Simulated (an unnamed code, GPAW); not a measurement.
# Sc2CO2 MXene under honeycomb ZnO, AB in an electric field, part 2 of 2

How does Sc2CO2 MXene under honeycomb ZnO, AB screen a perpendicular field?

GPAW 26.7.0 and the unnamed code; unnamed-code plane waves; layer without images along its normal, relaxation of atoms and in-plane cell, with D3(BJ) dispersion (the session's first sound run).

So far. Step 2 (Relaxing the atoms): The relaxation lowered the energy of the cell by 1.88 eV.

### Step 3. The slab's potential

The work function is the vacuum plateau of the electrostatic potential less the Fermi level; a dipole layer lets the two faces have plateaus of their own.

This step: GPAW, PAW setups; slab in vacuum (GPAW 26.7.0).

The cell differs from the one that the last finished run ended in (c 39.299 → 25.417 Å).

The input, run.py:

```python
import json
import numpy as np
from ase import Atoms
from gpaw import GPAW, PW

slab = Atoms(
    ['O', 'Sc', 'C', 'Sc', 'O', 'O', 'Zn'],
    positions=[
        [0.00000, 1.85665, 9.00000],
        [1.60791, 0.92833, 9.75563],
        [0.00000, 0.00000, 11.43815],
        [0.00000, 1.85665, 13.00221],
        [1.60791, 0.92833, 13.87741],
        [0.00000, 0.00000, 16.41716],
        [1.60791, 0.92833, 16.14184]],
    cell=[[3.21581, 0.0, -0.0], [-1.60791, 2.78498, -0.0], [-0.0, -0.0, 25.4172]],
    pbc=[True, True, False])

slab.calc = GPAW(mode=PW(500), xc='PBE', kpts={'size': (12, 12, 1), 'gamma': True},
                 occupations={'name': 'fermi-dirac', 'width': 0.05}, nbands='140%',
                 convergence={'density': 1e-05}, maxiter=200,
                 poissonsolver={'dipolelayer': 'xy'},
                 symmetry={'tolerance': 1e-3}, txt='slab.txt')
result = {}
energy = slab.get_potential_energy()
fermi = slab.calc.get_fermi_level()
v = slab.calc.get_electrostatic_potential().mean((0, 1)) - fermi
n = slab.calc.get_pseudo_density().mean((0, 1))
L = slab.cell[2, 2]
z = np.arange(len(v)) * L / len(v)
low, high = slab.positions[:, 2].min(), slab.positions[:, 2].max()
below, above = np.interp([low - 6.8, high + 6.8], z, v)
slopes = [np.interp(x, z, np.gradient(v, z)) for x in (low - 6.8, high + 6.8)]
eps = np.array([[slab.calc.get_eigenvalues(k, s) for k in range(len(slab.calc.get_ibz_k_points()))]
                for s in range(slab.calc.get_number_of_spins())]) - fermi
top, bottom = eps[eps < 0].max(), eps[eps > 0].min()
dipole = slab.get_dipole_moment()[2]
print(f'energy {energy:.4f} eV, Fermi level {fermi:.4f} eV, dipole {dipole:.5f} e A')
print(f'potential 6.8 A off the faces, from the Fermi level: lower {below:.4f} eV, upper {above:.4f} eV')
print(f'slope of the potential there: lower {slopes[0]:.5f}, upper {slopes[1]:.5f} eV/A')
print(f'nearest levels on the mesh: {top:.4f} and {bottom:.4f} eV')
print('magnetic moment', round(slab.get_magnetic_moment(), 3))
result.update(energy=energy, fermi=fermi, dipole=dipole, below=below, above=above, slopes=slopes, edges=[top, bottom],
              z=z.tolist(), v=v.tolist(), n=n.tolist(), positions=slab.positions.tolist(),
              forces=slab.get_forces(apply_constraint=False).tolist(), moments=slab.get_magnetic_moments().tolist())
json.dump(result, open('result.json', 'w'))
```

The run is started by

```sh
OMP_NUM_THREADS=1 OPENBLAS_NUM_THREADS=1 python run.py
```

Log:

```text
energy -45.5020 eV, Fermi level -2.1800 eV, dipole 0.00317 e A
potential 6.8 A off the faces, from the Fermi level: lower 6.5893 eV, upper 6.5174 eV
slope of the potential there: lower -0.00094, upper 0.00060 eV/A
nearest levels on the mesh: -0.0334 and 0.0400 eV
magnetic moment 0.0
```

Numbers from this step:

```
dipole along the normal                    : 0.003166 e·Å
levels nearest the Fermi level on the mesh : -0.03341, 0.04003 eV from the Fermi level
upper work function                        : 6.517 eV
lower work function                        : 6.589 eV
```

The electrostatic potential energy of an electron (without an applied field's), less the Fermi level, planar mean by z:

```tsv
z (Å)	electrostatic potential energy of an electron (without an applied field's), less the Fermi level, planar mean (eV)
0.0	6.55
0.5	6.59
1.0	6.59
1.5	6.59
2.0	6.59
2.5	6.59
3.0	6.59
3.5	6.59
4.0	6.59
4.5	6.59
5.0	6.59
5.5	6.59
6.0	6.58
6.5	6.58
7.0	6.56
7.5	6.43
8.0	5.77
8.5	1.83
9.0	-11.5
9.5	-13.1
10.0	-11.5
10.5	-2.10
11.0	-1.38
11.5	-7.82
12.0	-1.42
12.5	-6.48
13.0	-14.5
13.5	-10.00
14.0	-7.96
14.5	2.98
15.0	3.77
15.5	-0.242
16.0	-11.0
16.5	-14.5
17.0	1.64
17.5	5.62
18.0	6.34
18.5	6.48
19.0	6.51
19.5	6.51
20.0	6.51
20.5	6.52
21.0	6.52
21.5	6.52
22.0	6.52
22.5	6.52
23.0	6.52
23.5	6.52
24.0	6.52
24.5	6.52
25.0	6.52
```

The pseudo valence density, planar mean by z:

z (Å), pseudo valence density, planar mean (e/Å³) and a bar:
```
        6       0.00 
        7       0.00 
        8       0.06 #
        9       0.93 ###############
       10       0.97 ################
       11       0.33 ######
       12       0.31 #####
       13       1.30 ######################
       14       0.79 #############
       15       0.09 ##
       16       1.80 ##############################
       17       0.34 ######
       18       0.01 
       19       0.00 
       20       0.00
```

Force by atom:

```tsv
atom	x (eV/Å)	y (eV/Å)	z (eV/Å)	size
O1	0.000	0.000	0.013	0.013
Sc2	0.000	0.000	-0.071	0.071
C3	0.000	0.000	-0.009	0.009
Sc4	0.000	0.000	-0.014	0.014
O5	0.000	0.000	0.107	0.107
O6	0.000	0.000	-0.046	0.046
Zn7	0.000	0.000	0.054	0.054
```

The potential is flat to 9.4e-4 eV/Å where it is read, so the vacuum is wide enough. The geometry is the other program's minimum (found with a dispersion term); here the largest force on a free atom is 0.11 eV/Å.

### Step 4. Field on

A uniform field along the normal polarises the slab; the atoms stay fixed, so this is the electronic response alone.

run.py, as its differences from that of step 3:

```diff
@@ -4,2 +4,3 @@
 from gpaw import GPAW, PW
+from gpaw.external import ConstantElectricField
 
@@ -22,2 +23,3 @@
                  poissonsolver={'dipolelayer': 'xy'},
+                 external=ConstantElectricField(-0.2, [0, 0, 1]),
                  symmetry={'tolerance': 1e-3}, txt='slab.txt')
```

Log:

```text
energy -45.5100 eV, Fermi level -2.2008 eV, dipole -0.08205 e A
potential 6.8 A off the faces, from the Fermi level: lower 5.7548 eV, upper 7.4132 eV
slope of the potential there: lower -0.00097, upper 0.00062 eV/A
nearest levels on the mesh: -0.0290 and 0.0391 eV
magnetic moment 0.0
```

This step gave:

* dipole along the normal: -0.08205 e·Å
* levels nearest the Fermi level on the mesh: -0.02898, 0.03912 eV from the Fermi level
* potential below the slab, the applied field's own ramp left out: 5.755 eV from the Fermi level
* potential above the slab, the applied field's own ramp left out: 7.413 eV from the Fermi level

The electrostatic potential energy of an electron (without an applied field's), less the Fermi level, planar mean by z:

```tsv
z (Å)	electrostatic potential energy of an electron (without an applied field's), less the Fermi level, planar mean (eV)
0.0	6.58
0.5	5.76
1.0	5.76
1.5	5.76
2.0	5.75
2.5	5.75
3.0	5.75
3.5	5.75
4.0	5.75
4.5	5.75
5.0	5.75
5.5	5.75
6.0	5.75
6.5	5.75
7.0	5.72
7.5	5.61
8.0	4.96
8.5	1.06
9.0	-12.2
9.5	-13.7
10.0	-12.0
10.5	-2.53
11.0	-1.72
11.5	-8.06
12.0	-1.57
12.5	-6.53
13.0	-14.5
13.5	-9.85
14.0	-7.71
14.5	3.33
15.0	4.22
15.5	0.302
16.0	-10.3
16.5	-13.8
17.0	2.46
17.5	6.48
18.0	7.22
18.5	7.37
19.0	7.40
19.5	7.41
20.0	7.41
20.5	7.41
21.0	7.41
21.5	7.41
22.0	7.41
22.5	7.41
23.0	7.41
23.5	7.41
24.0	7.41
24.5	7.41
25.0	7.37
```

Force by atom:

```tsv
atom	x (eV/Å)	y (eV/Å)	z (eV/Å)	size
O1	0.000	0.000	0.085	0.085
Sc2	0.000	0.000	-0.155	0.155
C3	0.000	0.000	0.007	0.007
Sc4	0.000	0.000	-0.023	0.023
O5	0.000	0.000	0.110	0.110
O6	0.000	0.000	-0.003	0.003
Zn7	0.000	0.000	0.012	0.012
```

The dipole is now -0.0821 e Å, against 0.0032 in the run without a field.

### Step 5. Field on

run.py, as its differences from that of step 4:

```diff
@@ -23,3 +23,3 @@
                  poissonsolver={'dipolelayer': 'xy'},
-                 external=ConstantElectricField(-0.2, [0, 0, 1]),
+                 external=ConstantElectricField(-0.1, [0, 0, 1]),
                  symmetry={'tolerance': 1e-3}, txt='slab.txt')
```

Log:

```text
energy -45.5040 eV, Fermi level -2.1903 eV, dipole -0.03920 e A
potential 6.8 A off the faces, from the Fermi level: lower 6.1724 eV, upper 6.9650 eV
slope of the potential there: lower -0.00097, upper 0.00069 eV/A
nearest levels on the mesh: -0.0311 and 0.0395 eV
magnetic moment 0.0
```

This step gave:

| Quantity | Value |
| --- | --- |
| dipole along the normal | -0.03920 e·Å |
| levels nearest the Fermi level on the mesh | -0.03107, 0.03946 eV from the Fermi level |
| potential below the slab, the applied field's own ramp left out | 6.172 eV from the Fermi level |
| potential above the slab, the applied field's own ramp left out | 6.965 eV from the Fermi level |

The electrostatic potential energy of an electron (without an applied field's), less the Fermi level, planar mean oscillates, so the rows of the table below give means over windows of 1 Å about each position, cut where the curve ends. Its maxima inside the range that stand out by 2 % of the span (Å: eV): 10.8: -0.424, 12.0: -1.40, 13.6: -9.73, 14.8: 4.29. Its minima: 9.7: -14.7, 11.5: -8.12, 13.0: -14.5, 13.8: -10.8, 16.4: -16.8.

The electrostatic potential energy of an electron (without an applied field's), less the Fermi level, planar mean by z; means over each step:

```tsv
z (Å)	electrostatic potential energy of an electron (without an applied field's), less the Fermi level, planar mean (eV)
0	6.32
1	6.17
2	6.17
3	6.17
4	6.17
5	6.17
6	6.17
7	6.12
8	4.86
9	-8.77
10	-10.3
11	-3.23
12	-3.64
13	-11.8
14	-5.68
15	3.24
16	-9.82
17	-0.231
18	6.69
19	6.95
20	6.96
21	6.96
22	6.96
23	6.96
24	6.97
25	6.91
```

Force by atom:

```tsv
atom	x (eV/Å)	y (eV/Å)	z (eV/Å)	size
O1	0.000	0.000	0.049	0.049
Sc2	0.000	0.000	-0.113	0.113
C3	0.000	0.000	-0.001	0.001
Sc4	0.000	0.000	-0.019	0.019
O5	0.000	0.000	0.108	0.108
O6	0.000	0.000	-0.025	0.025
Zn7	0.000	0.000	0.032	0.032
```

The dipole is now -0.0392 e Å, against 0.0032 in the run without a field.

### Step 6. In a field

run.py, as its differences from that of step 5:

```diff
@@ -23,3 +23,3 @@
                  poissonsolver={'dipolelayer': 'xy'},
-                 external=ConstantElectricField(-0.1, [0, 0, 1]),
+                 external=ConstantElectricField(-0.05, [0, 0, 1]),
                  symmetry={'tolerance': 1e-3}, txt='slab.txt')
```

Log:

```text
energy -45.5025 eV, Fermi level -2.1853 eV, dipole -0.01782 e A
potential 6.8 A off the faces, from the Fermi level: lower 6.3807 eV, upper 6.7414 eV
slope of the potential there: lower -0.00097, upper 0.00059 eV/A
nearest levels on the mesh: -0.0324 and 0.0398 eV
magnetic moment 0.0
```

### Step 7. In a field

run.py, as its differences from that of step 6:

```diff
@@ -23,3 +23,3 @@
                  poissonsolver={'dipolelayer': 'xy'},
-                 external=ConstantElectricField(-0.05, [0, 0, 1]),
+                 external=ConstantElectricField(0.05, [0, 0, 1]),
                  symmetry={'tolerance': 1e-3}, txt='slab.txt')
```

Log:

```text
energy -45.5029 eV, Fermi level -2.1753 eV, dipole 0.02508 e A
potential 6.8 A off the faces, from the Fermi level: lower 6.7995 eV, upper 6.2934 eV
slope of the potential there: lower -0.00096, upper 0.00058 eV/A
nearest levels on the mesh: -0.0344 and 0.0402 eV
magnetic moment 0.0
```

### Step 8. Field on

run.py, as its differences from that of step 7:

```diff
@@ -23,3 +23,3 @@
                  poissonsolver={'dipolelayer': 'xy'},
-                 external=ConstantElectricField(0.05, [0, 0, 1]),
+                 external=ConstantElectricField(0.1, [0, 0, 1]),
                  symmetry={'tolerance': 1e-3}, txt='slab.txt')
```

Log:

```text
energy -45.5046 eV, Fermi level -2.1706 eV, dipole 0.04641 e A
potential 6.8 A off the faces, from the Fermi level: lower 7.0084 eV, upper 6.0712 eV
slope of the potential there: lower -0.00097, upper 0.00067 eV/A
nearest levels on the mesh: -0.0356 and 0.0406 eV
magnetic moment 0.0
```

The dipole is now 0.0464 e Å, against 0.0032 in the run without a field.

### Step 9. Field on

run.py, as its differences from that of step 8:

```diff
@@ -23,3 +23,3 @@
                  poissonsolver={'dipolelayer': 'xy'},
-                 external=ConstantElectricField(0.1, [0, 0, 1]),
+                 external=ConstantElectricField(0.2, [0, 0, 1]),
                  symmetry={'tolerance': 1e-3}, txt='slab.txt')
```

Log:

```text
energy -45.5114 eV, Fermi level -2.1611 eV, dipole 0.08928 e A
potential 6.8 A off the faces, from the Fermi level: lower 7.4277 eV, upper 5.6244 eV
slope of the potential there: lower -0.00096, upper 0.00063 eV/A
nearest levels on the mesh: -0.0376 and 0.0412 eV
magnetic moment 0.0
```

The dipole is now 0.0893 e Å, against 0.0032 in the run without a field.

### Step 10. Field on

run.py, as its differences from that of step 9:

```diff
@@ -23,3 +23,3 @@
                  poissonsolver={'dipolelayer': 'xy'},
-                 external=ConstantElectricField(0.2, [0, 0, 1]),
+                 external=ConstantElectricField(0.3, [0, 0, 1]),
                  symmetry={'tolerance': 1e-3}, txt='slab.txt')
```

Log:

```text
energy -45.5225 eV, Fermi level -2.1523 eV, dipole 0.13210 e A
potential 6.8 A off the faces, from the Fermi level: lower 7.8477 eV, upper 5.1793 eV
slope of the potential there: lower -0.00096, upper 0.00063 eV/A
nearest levels on the mesh: -0.0398 and 0.0420 eV
magnetic moment 0.0
```

The dipole is now 0.132 e Å, against 0.0032 in the run without a field.

### Step 11. The series

The members are put on one axis.

This step: induced dipole against applied field (GPAW 26.7.0).

Dipole along the normal against field:

```tsv
field (V/Å)	dipole along the normal (e·Å)
-0.200	-0.0821
-0.100	-0.0392
-0.050	-0.0178
0.000	0.00317
0.050	0.0251
0.100	0.0464
0.200	0.0893
0.300	0.132
```

### Step 12. A changed run

One more run, with changed settings.

This step: GPAW, PAW setups; slab in vacuum (GPAW 26.7.0).

run.py, as its differences from that of step 10:

```diff
@@ -4,3 +4,2 @@
 from gpaw import GPAW, PW
-from gpaw.external import ConstantElectricField
 
@@ -19,7 +18,6 @@
 
-slab.calc = GPAW(mode=PW(500), xc='PBE', kpts={'size': (12, 12, 1), 'gamma': True},
+slab.calc = GPAW(mode=PW(500), xc='pbe96', kpts={'size': (12, 12, 1), 'gamma': True},
                  occupations={'name': 'fermi-dirac', 'width': 0.05}, nbands='140%',
-                 convergence={'density': 1e-05}, maxiter=200,
+                 convergence={'density': 1e-05}, maxiter=100,
                  poissonsolver={'dipolelayer': 'xy'},
-                 external=ConstantElectricField(0.3, [0, 0, 1]),
                  symmetry={'tolerance': 1e-3}, txt='slab.txt')
```

Log:

```text
NameError: Unknown functional: pbe96.
```

The program refused the input before any cycle.

The program's message: “NameError: Unknown functional: pbe96.”

The change that led to it: xc = "pbe96".

### Step 13. Outcome

```
work function, upper and lower face            : 6.517 and 6.589 eV
dipole along the normal                        : 0.00317 e Å
induced dipole per field                       : 0.428 e Å per V/Å
out-of-plane polarisability per area, α/(ε0 A) : 8.65 Å
```

What this shows: The field induces 0.428 e Å per V/Å, a polarisable thickness α/(ε0 A) of 8.65 Å beside 7.42 Å between the outermost nuclei. A perfect conductor would give the distance between its two image planes; a dielectric of thickness t gives t(1 - 1/ε). The two faces differ by 0.072 eV, the step that the slab's dipole makes (e p/(ε0 A) gives 0.064 eV), so the dipole layer is needed. The induced dipole is linear in the field over this range. The layers' spacing was relaxed with a D3(BJ) dispersion term, which the later single points do not need. The two layers were forced onto one 1×1 cell, so each is strained from its own lattice constant, in some pairs by much; the numbers describe this forced stack. The layer's cell and atoms come from the relaxation; spin-orbit coupling and temperature are left out.

[Logs are printed without paths, hosts, clocks, repeated set-up lines and the standing remarks that a program may print on its own settings, such as how far it seeks lower states.]

[Hosts, paths, dates, database ids (printed as entryN), source tags and the programs' standing remarks are cut or masked in the printed files.]
